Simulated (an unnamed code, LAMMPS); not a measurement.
# Amorphous Al2O3 (175 atoms): from LDA to hybrid functionals, part 2 of 3

Wanted: a ladder of functionals for amorphous Al2O3 (175 atoms) at one geometry.

unnamed code; Kohn-Sham DFT, PBE, PAW (set soft_2), plane waves.

The cell: 70 Al and 105 O. The quench rate of 50 K/ps is many orders above laboratory rates. The network of bonds at the start is that of the classical potential that made the cell. Sampling is at Γ alone, for a cell whose shortest periodic width is 12 Å.

So far. Step 3 (Plane-wave single point): The r.m.s. force component of 1.1 eV/Å and the pressure of 15 GPa set the scale for the differences below.

## Step 4: Functional HSE06

HSE06 mixes in a quarter of exact exchange at short range, which counters self-interaction, at a higher cost.

This step: Kohn-Sham DFT, HSE06, PAW (set soft_2), plane waves (unnamed code).

input.yaml

```yaml
crystal:
  lattice:
    - [12.179, 0.0, 0.0]
    - [0.0, 12.179, 0.0]
    - [0.0, 0.0, 12.179]
  atoms:
    [... the 175 atom lines of step 3 ...]
kpoints:
  mp_grid: { grid: [1, 1, 1] }
hamiltonian:
  xc: hse06
scf:
  occupations: { method: fixed }
output:
  forces: true
  stress: true
  populations: true
  dos:
    method: { smearing: { sigma: 0.08 } }
    de: 0.1
    projected: { site_lists: { Al: [Al], O: [O] } }
  eigenvalues: true
```

Launch:

```console
> dft run input.yaml --threads 4 --pin off --max-ram 8192MiB --backend cpu --events-out ev --progress --plain --runs-dir out
```

Numbers of over 12 decimals in the logs are rounded to 6 here.

The program printed:

```text
Warning: output.stress: scf.convergence.dr2_threshold = 1e-7 eV (the SCF's general default) is looser than the 1.6e-9 eV advised for a printed stress (1e-10 eV for each atom of the cell: 175, of which 16 are counted). What an SCF threshold leaves in a stress goes as its square root, and in the free energy as the threshold itself, and one threshold admits the most on a small cell: [...]
Warning: output.stress: scf.exx.energy_threshold = 1e-6 eV is looser than the 1.6e-7 eV advised for a stress under a hybrid functional (1e-8 eV for each atom of the cell: 175, of which 16 are counted). Every SCF of the exchange loop can meet its threshold on dr2 while the loop round them stops early: [...]
[...]
davidson cushion auto → on  (no smearing: the cushion is to keep the highest requested band from converging to the state above it; pin scf.eigensolver.cushion to override)
Crystal: 175 atoms, lattice volume = 1806.487 Å³
Basis set: ecut = 420 eV, 35513 PW (Γ), exchange–correlation on 180×180×180 points (8 copies of the dense FFT grid, shifted against one another)
Bands: 595, of which v1, the nominal top of the filled ones, is band 420 counted from 1 (419 counted from 0)
Symmetry: 1 space group operations
[...]
k-points: 1
[...]
SCF iter   1: F=—  HF=-97427.132177 eV  |F-HF|=—  |Δ(HF+E_count)|=         —  Δρ=2.76e-3  dr2=2.02e-1  ethr=1.77e-3  ⟨swp⟩=10.0  Hψ=3376  notcnv=0
[...]
SCF iter   4: F=-97427.151669 eV  HF=-97427.151882 eV  |F-HF|=2.13e-4  |Δ(HF+E_count)|=   5.93e-3  Δρ=3.17e-4  dr2=1.18e-3  ethr=6.38e-7  ⟨swp⟩=4.0  Hψ=1711  notcnv=0
SCF 1 stopped early in 4 iterations: F = -97427.151669 eV  dr2 = 1.18e-3
[...]
Exchange kernel: α = 0.2500, screened, ω = 0.2079 Å⁻¹, Wigner–Seitz truncation, v(0) = 983.8503 eV·Å³, q-mesh 1×1×1, nearest image of the exchange supercell L = 12.18 Å, pair-density grid 60×60×60, without the augmentation charges, whose exchange is taken in its separable form (sized by the pseudopotential files, [...]
Frozen-core exchange: fock
SCF iter   1: F=—  HF=-97450.253128 eV  |F-HF|=—  |Δ(HF+E_count)|=         —  Δρ=6.91e-3  dr2=6.18e-1  ethr=1.40e-6  ⟨swp⟩=10.0  Hψ=3544  notcnv=0
[...]
SCF iter   5: F=—  HF=-97450.293098 eV  |F-HF|=—  |Δ(HF+E_count)|=   2.84e-3  Δρ=1.96e-4  dr2=6.37e-4  ethr=1.14e-7  ⟨swp⟩=5.0  Hψ=1950  notcnv=0
SCF iter   6: F=-97450.292958 eV  HF=-97450.292968 eV  |F-HF|=1.02e-5  |Δ(HF+E_count)|=   1.30e-4  Δρ=4.11e-5  dr2=5.54e-5  ethr=7.13e-8  ⟨swp⟩=3.0  Hψ=1471  notcnv=0
SCF 2 stopped early in 6 iterations: F = -97450.292958 eV  dr2 = 5.54e-5
  Residual-converged pass: ⟨swp⟩=4.0  Hψ=1837  notcnv=0  max |occ|·‖R‖ = 4.8e-6 eV (tolerance 6.7e-6 eV)  dr2=5.70e-5  dr2_onsite=4.15e-6  max |Δocc| = 0.0e0
[...]
hybrid outer 1: dexx = +2.948e-1 eV, tail = 3.45e-4 eV
[...]
Frozen-core exchange: fock
SCF iter   1: F=—  HF=-97450.290970 eV  |F-HF|=—  |Δ(HF+E_count)|=         —  Δρ=5.71e-5  dr2=4.73e-5  ethr=2.05e-7  ⟨swp⟩=6.0  Hψ=1536  notcnv=0
[...]
SCF iter   5: F=-97450.290964 eV  HF=-97450.290964 eV  |F-HF|=7.57e-10  |Δ(HF+E_count)|=  8.44e-10  Δρ=6.43e-7  dr2=7.83e-9  ethr=3.06e-12 (applied; sched 1.99e-12)  ⟨swp⟩=6.0  Hψ=1466  notcnv=0  defer=8
SCF 3 converged in 5 iterations: F = -97450.290964 eV  dr2 = 7.83e-9
[...]
hybrid outer 2: dexx = +3.054e-6 eV, tail = 5.91e-8 eV, Δε = 1.08e-3 eV (about 1.56e-5 eV left of the loop's levels), ΔF = 2.50e-3 eV/Å (tail 1.76e-4)
hybrid SCF converged: 2 outer / 11 inner (+4 warm-up), last move |dexx| = 3.05e-6 eV, tail = 5.91e-8 eV
Stability not checked: this state was not tested for a lower state beside it, because the functional holds exact exchange (a hybrid, or Hartree-Fock), whose exchange loop this test does not read (fock_operator; see scf.lower_state_search)
Free energy (F): -97450.290964 eV
Frozen-core exchange: fock
[...]
Internal energy: -97450.290964 eV  (E = F + TS)
E sigma→0 (E₀):  -97450.290964 eV
Fermi energy:    4.828837 eV
[...]
Σ components = -97450.290964   (vs F -97450.290964, Δ=-1.46e-11)
--- Forces (eV/Å), atoms counted from 1 ---
  atom   1  Al    -0.16550517    -0.72980062     1.45932906
  atom   2  Al    -0.85223277    -0.74569706     0.54881857
  atom   3  Al     1.40188169     1.88736790    -2.04787839
  atom   4  Al     0.57866676    -0.20887718     0.45755369
[...]
atom 175  O     -0.16784113    -0.78816234    -1.17934148
  max |Σ_I F_I| component: 1.39e-4 eV/Å
--- Stress (GPa, compression-positive) ---
        9.159998      -0.092167      -0.138870
       -0.092170       8.568143       0.850614
       -0.138866       0.850611       9.554417
  P = ⅓ Tr σ = 9.0942 GPa (90.942 kbar)
--- Band table (eV) ---
[...]
--- Löwdin populations: 175 sites ---
  site symbol       q [e]
     0     Al      1.6010
     1     Al      1.5790
     2     Al      1.5809
[...]
174      O      6.8862
  spilling = 0.008920 (of n_electrons = 840.000000)
```

Run time: 14 min. Hardware: 4 threads of Arm Neoverse V2, shared host; peak memory 7.3 GiB; 54 min of CPU time.

The program notes that it cut back its work space to fit the memory limit, the exchange threshold is loose for the stress and the SCF threshold is loose for the stress. Further notices: missing level tests ram shed.

Forces differ from the reference by 102 meV/Å r.m.s., 9.6 % of their size; the pressure by -6.0 GPa and the gap by +1.7 eV. It took 14 min and 15 cycles; the reference's time can't be set against it, since the two runs asked for unlike analyses.

Numbers from this run:

```yaml
free_energy: -97450.2910 eV
free_energy_per_atom: -556.8588 eV/atom
scf_cycles: 15
pressure: 9.094 GPa
r_m_s_force_component: 1.063 eV/Å
longest_force: 5.429 eV/Å
fermi_energy: 4.829 eV
spacing_of_highest_filled_and_lowest_empty_level: 5.394 eV
spilling_of_the_projection: 0.00892
```

Length of the force by element and coordination:

| element | coordination | atoms | mean length of the force (eV/Å) | spread | least | most |
| --- | --- | --- | --- | --- | --- | --- |
| Al | all | 70 | 1.86 | 0.777 | 0.475 | 4.08 |
| Al | 4 | 51 | 1.92 | 0.804 | 0.907 | 4.08 |
| Al | 5 | 17 | 1.77 | 0.661 | 0.475 | 3.15 |
| Al | 6 | 2 | 1.04 | 0.270 | 0.767 | 1.31 |
| O | all | 105 | 1.51 | 0.824 | 0.349 | 5.43 |
| O | 2 | 16 | 1.12 | 0.498 | 0.474 | 1.99 |
| O | 3 | 87 | 1.59 | 0.857 | 0.349 | 5.43 |
| O | 4 | 2 | 1.11 | 0.333 | 0.778 | 1.44 |

Löwdin charges by element and coordination (they lack the spilled electrons, 0.043 e an atom on average):

| element | coordination | atoms | mean charge (e) | spread | least | most |
| --- | --- | --- | --- | --- | --- | --- |
| Al | all | 70 | 1.42 | 0.033 | 1.35 | 1.49 |
| Al | 4 | 51 | 1.43 | 0.0263 | 1.36 | 1.49 |
| Al | 5 | 17 | 1.39 | 0.0205 | 1.36 | 1.43 |
| Al | 6 | 2 | 1.35 | 0.0024 | 1.35 | 1.36 |
| O | all | 105 | -0.876 | 0.0174 | -0.923 | -0.83 |
| O | 2 | 16 | -0.900 | 0.0169 | -0.923 | -0.866 |
| O | 3 | 87 | -0.872 | 0.0129 | -0.897 | -0.847 |
| O | 4 | 2 | -0.847 | 0.0167 | -0.864 | -0.83 |

States in the cell by windows of 1 eV, zero at the Fermi level; the larger projections on atomic orbitals stand beside the total:

| from (eV) | to (eV) | total | O p | Al p |
| --- | --- | --- | --- | --- |
| -14 | -9 | 0.0 | 0.0 | 0.0 |
| -9 | -8 | 4.8 | 3.7 | 0.3 |
| -8 | -7 | 44.3 | 34.1 | 3.5 |
| -7 | -6 | 59.3 | 46.3 | 6.0 |
| -6 | -5 | 79.9 | 64.7 | 9.5 |
| -5 | -4 | 93.0 | 79.3 | 9.3 |
| -4 | -3 | 101.0 | 90.3 | 7.2 |
| -3 | -2 | 101.1 | 94.0 | 4.3 |
| -2 | -1 | 87.0 | 82.3 | 2.5 |
| -1 | 0 | 58.2 | 55.7 | 1.3 |
| 0 | 1 | 1.3 | 1.3 | 0.0 |
| 1 | 5 | 0.0 | 0.0 | 0.0 |

The curve was stored every 0.10 eV, coarse against its broadening of 0.08 eV, so these counts are rough.

With fixed occupations the program's Fermi level is the highest filled level; weight inside the gap is the broadening of levels at its edges.

Between -22 and -14 eV lie 210 more states.

The levels nearest the highest filled one (over half full), pooled over k-points and spins:

| level less the highest filled one (eV) | occupation |
| --- | --- |
| -0.243 | 2 |
| -0.171 | 2 |
| -0.0776 | 2 |
| -0.0509 | 2 |
| -0.0372 | 2 |
| 0 | 2 |
| 5.39 | 0 |
| 6.79 | 0 |
| 6.93 | 0 |
| 6.97 | 0 |
| 7.17 | 0 |
| 7.42 | 0 |

## Step 5: Functional r2SCAN (500 eV)

The meta-GGA r2SCAN uses the kinetic energy density as well as the density and its gradient. Besides, the cutoff goes from 420 to 500 eV.

This step: Kohn-Sham DFT, r2SCAN, PAW (set soft_2), plane waves (unnamed code).

Changes to input.yaml since step 4:

```diff
@@ -10,3 +10,3 @@
 hamiltonian:
-  xc: hse06
+  xc: r2scan
 scf:
```

The program printed:

```text
[...]
Crystal: 175 atoms, lattice volume = 1806.487 Å³
Basis set: ecut = 500 eV, 45961 PW (Γ), exchange–correlation on 360×360×360 points (64 copies of the dense FFT grid, shifted against one another)
Bands: 595, of which v1, the nominal top of the filled ones, is band 420 counted from 1 (419 counted from 0)
Symmetry: 1 space group operations
[...]
k-points: 1
[...]
SCF iter   1: F=—  HF=-97785.182493 eV  |F-HF|=—  |Δ(HF+E_count)|=         —  Δρ=8.13e-3  dr2=1.35e0  dr2_τ=1.23e1  ethr=1.77e-3  ⟨swp⟩=5.0  Hψ=2163  notcnv=0  defer=170
[...]
SCF iter   8: F=—  HF=-97791.616296 eV  |F-HF|=—  |Δ(HF+E_count)|=   1.27e-6  Δρ=4.16e-6  dr2=3.24e-7  dr2_τ=3.24e-8  ethr=4.16e-10  ⟨swp⟩=2.0  Hψ=768  notcnv=0  defer=168
SCF iter   9: F=-97791.616296 eV  HF=-97791.616296 eV  |F-HF|=3.36e-8  |Δ(HF+E_count)|=   1.05e-7  Δρ=2.37e-6  dr2=7.59e-8  dr2_τ=1.13e-8  ethr=1.19e-11  ⟨swp⟩=20.0  Hψ=3957  notcnv=0
SCF 1 converged in 9 iterations: F = -97791.616296 eV  dr2 = 7.59e-8
[...]
SCF converged after 9 iterations
Free energy (F): -97791.616296 eV
[...]
Internal energy: -97791.616296 eV  (E = F + TS)
E sigma→0 (E₀):  -97791.616296 eV
Fermi energy:    5.701289 eV
[...]
Σ components = -97791.616296   (vs F -97791.616296, Δ=0.00e0)
--- Forces (eV/Å), atoms counted from 1 ---
  atom   1  Al    -0.19574550    -0.70706676     1.46923955
  atom   2  Al    -0.86803796    -0.76033773     0.58969799
  atom   3  Al     1.39019150     1.89781962    -2.00320993
  atom   4  Al     0.57490337    -0.15866577     0.43957070
[...]
atom 175  O     -0.18526150    -0.79415319    -1.18833986
  max |Σ_I F_I| component: 5.15e-4 eV/Å
--- Stress (GPa, compression-positive) ---
        9.597789      -0.087227      -0.144289
       -0.087303       8.913195       0.875257
       -0.144268       0.875250       9.947324
  P = ⅓ Tr σ = 9.4861 GPa (94.861 kbar)
--- Band table (eV) ---
[...]
--- Löwdin populations: 175 sites ---
  site symbol       q [e]
     0     Al      1.5942
     1     Al      1.5741
     2     Al      1.5783
[...]
174      O      6.8899
  spilling = 0.008827 (of n_electrons = 840.000000)
```

Wall time 85 s (4 threads); peak memory 5.3 GiB; 5.6 min of CPU time.

Forces differ from the reference by 81 meV/Å r.m.s., 7.6 % of their size; the pressure by -5.7 GPa and the gap by +0.66 eV. It took 85 s and 9 cycles; the reference's time can't be set against it, since the two runs asked for unlike analyses.

## Step 6: Functional LDA

LDA has no gradient correction and tends to overbind.

This step: Kohn-Sham DFT, LDA, PAW (set soft_2), plane waves (unnamed code).

Changes to input.yaml since step 5:

```diff
@@ -10,3 +10,3 @@
 hamiltonian:
-  xc: r2scan
+  xc: lda
 scf:
```

The program printed:

```text
[...]
Crystal: 175 atoms, lattice volume = 1806.487 Å³
Basis set: ecut = 420 eV, 35513 PW (Γ)
Bands: 595, of which v1, the nominal top of the filled ones, is band 420 counted from 1 (419 counted from 0)
Symmetry: 1 space group operations
[...]
k-points: 1
[...]
SCF iter   1: F=—  HF=-94448.911681 eV  |F-HF|=—  |Δ(HF+E_count)|=         —  Δρ=1.50e-2  dr2=3.78e0  ethr=1.77e-3  ⟨swp⟩=5.0  Hψ=2160  notcnv=0  defer=171
[...]
SCF iter   9: F=—  HF=-94447.725128 eV  |F-HF|=—  |Δ(HF+E_count)|=   7.62e-8  Δρ=4.06e-6  dr2=2.32e-7  ethr=1.19e-11  ⟨swp⟩=20.0  Hψ=3937  notcnv=0
SCF iter  10: F=-94447.725128 eV  HF=-94447.725128 eV  |F-HF|=1.16e-10  |Δ(HF+E_count)|=   4.45e-8  Δρ=7.40e-7  dr2=1.15e-8  ethr=1.19e-11  ⟨swp⟩=4.0  Hψ=1493  notcnv=0
SCF 1 converged in 10 iterations: F = -94447.725128 eV  dr2 = 1.15e-8
[...]
SCF converged after 10 iterations
Free energy (F): -94447.725128 eV
[...]
Internal energy: -94447.725128 eV  (E = F + TS)
E sigma→0 (E₀):  -94447.725128 eV
Fermi energy:    5.713302 eV
[...]
Σ components = -94447.725128   (vs F -94447.725128, Δ=0.00e0)
--- Forces (eV/Å), atoms counted from 1 ---
  atom   1  Al    -0.16720926    -0.69624827     1.38987084
  atom   2  Al    -0.84620454    -0.73077650     0.55493245
  atom   3  Al     1.33123824     1.79607164    -1.92582772
  atom   4  Al     0.54275586    -0.17011366     0.39277440
[...]
atom 175  O     -0.19917650    -0.77299335    -1.12687050
  max |Σ_I F_I| component: 7.27e-5 eV/Å
--- Stress (GPa, compression-positive) ---
        5.384074      -0.123309      -0.107200
       -0.123309       4.668408       0.831972
       -0.107200       0.831972       5.719906
  P = ⅓ Tr σ = 5.2575 GPa (52.575 kbar)
--- Band table (eV) ---
[...]
--- Löwdin populations: 175 sites ---
  site symbol       q [e]
     0     Al      1.6921
     1     Al      1.6764
     2     Al      1.6720
[...]
174      O      6.8299
  spilling = 0.008744 (of n_electrons = 840.000000)
```

Wall time 46 s (4 threads); peak memory 2.7 GiB.

Forces differ from the reference by 107 meV/Å r.m.s., 10 % of their size; the pressure by -9.9 GPa and the gap by -0.12 eV.

## Step 7: Functional PBEsol

PBEsol restores the gradient expansion of exchange for slowly varying densities and usually gives shorter bonds in solids than PBE.

This step: Kohn-Sham DFT, PBEsol, PAW (set soft_2), plane waves (unnamed code).

Changes to input.yaml since step 6:

```diff
@@ -10,3 +10,3 @@
 hamiltonian:
-  xc: lda
+  xc: pbesol
 scf:
```

The program printed:

```text
[...]
Crystal: 175 atoms, lattice volume = 1806.487 Å³
Basis set: ecut = 420 eV, 35513 PW (Γ), exchange–correlation on 180×180×180 points (8 copies of the dense FFT grid, shifted against one another)
Bands: 595, of which v1, the nominal top of the filled ones, is band 420 counted from 1 (419 counted from 0)
Symmetry: 1 space group operations
[...]
k-points: 1
[...]
SCF iter   1: F=—  HF=-95833.203829 eV  |F-HF|=—  |Δ(HF+E_count)|=         —  Δρ=1.35e-2  dr2=2.66e0  ethr=1.77e-3  ⟨swp⟩=5.0  Hψ=2158  notcnv=0  defer=171
[...]
SCF iter   9: F=—  HF=-95832.399800 eV  |F-HF|=—  |Δ(HF+E_count)|=   5.42e-7  Δρ=3.76e-6  dr2=2.13e-7  ethr=1.19e-11  ⟨swp⟩=20.0  Hψ=4018  notcnv=0
SCF iter  10: F=-95832.399800 eV  HF=-95832.399800 eV  |F-HF|=1.78e-8  |Δ(HF+E_count)|=   8.28e-9  Δρ=8.69e-7  dr2=1.84e-8  ethr=1.19e-11  ⟨swp⟩=4.0  Hψ=1647  notcnv=0
SCF 1 converged in 10 iterations: F = -95832.399800 eV  dr2 = 1.84e-8
[...]
SCF converged after 10 iterations
Free energy (F): -95832.399800 eV
[...]
Internal energy: -95832.399800 eV  (E = F + TS)
E sigma→0 (E₀):  -95832.399800 eV
Fermi energy:    5.960818 eV
[...]
Σ components = -95832.399800   (vs F -95832.399800, Δ=0.00e0)
--- Forces (eV/Å), atoms counted from 1 ---
  atom   1  Al    -0.19868577    -0.75196414     1.39707973
  atom   2  Al    -0.89325785    -0.80055467     0.63158709
  atom   3  Al     1.35385804     1.80930793    -1.87299298
  atom   4  Al     0.57904104    -0.13950501     0.35349548
[...]
atom 175  O     -0.33057313    -0.77870943    -1.19794066
  max |Σ_I F_I| component: 5.47e-5 eV/Å
--- Stress (GPa, compression-positive) ---
       11.191786      -0.070515      -0.102632
       -0.070519      10.221046       0.863914
       -0.102629       0.863912      11.426238
  P = ⅓ Tr σ = 10.9464 GPa (109.464 kbar)
--- Band table (eV) ---
[...]
--- Löwdin populations: 175 sites ---
  site symbol       q [e]
     0     Al      1.6776
     1     Al      1.6595
     2     Al      1.6557
[...]
174      O      6.8401
  spilling = 0.008742 (of n_electrons = 840.000000)
```

Elapsed: 48 s, on 4 threads; peak memory 2.9 GiB.

Forces differ from the reference by 31 meV/Å r.m.s., 2.9 % of their size; the pressure by -4.2 GPa and the gap by -0.11 eV.

## Step 8: Cost against change

Differences are against the plane-wave reference (Kohn-Sham DFT, PBE, PAW (set soft_2), plane waves), whose r.m.s. force component is 1.06 eV/Å. Times are for 4 threads of Arm Neoverse V2, shared host. The reference's time includes grids, which some other runs skip.

| run | Δ force, r.m.s. (meV/Å) | share of r.m.s. force (%) | Δ pressure (GPa) | Δ gap (eV) | cycles | time | host memory (GiB) |
| --- | --- | --- | --- | --- | --- | --- | --- |
| reference | - | - | - | - | 9 | 49 s | 2.9 |
| functional HSE06 | 102 | 9.57 | -6.04 | 1.72 | 15 | 14 min | 7.3 |
| functional r2SCAN (500 eV) | 81.1 | 7.62 | -5.65 | 0.662 | 9 | 85 s | 5.3 |
| functional LDA | 107 | 10.0 | -9.88 | -0.121 | 10 | 46 s | 2.7 |
| functional PBEsol | 31.1 | 2.92 | -4.19 | -0.111 | 10 | 48 s | 2.9 |

(Continued in part 3 of 3.)

[Logs are printed without paths, hosts, clocks, repeated set-up lines and the standing remarks that a program may print on its own settings, such as how far it seeks lower states.]

[Hosts, paths, dates, database ids (printed as entryN), source tags and the programs' standing remarks are cut or masked in the printed files.]
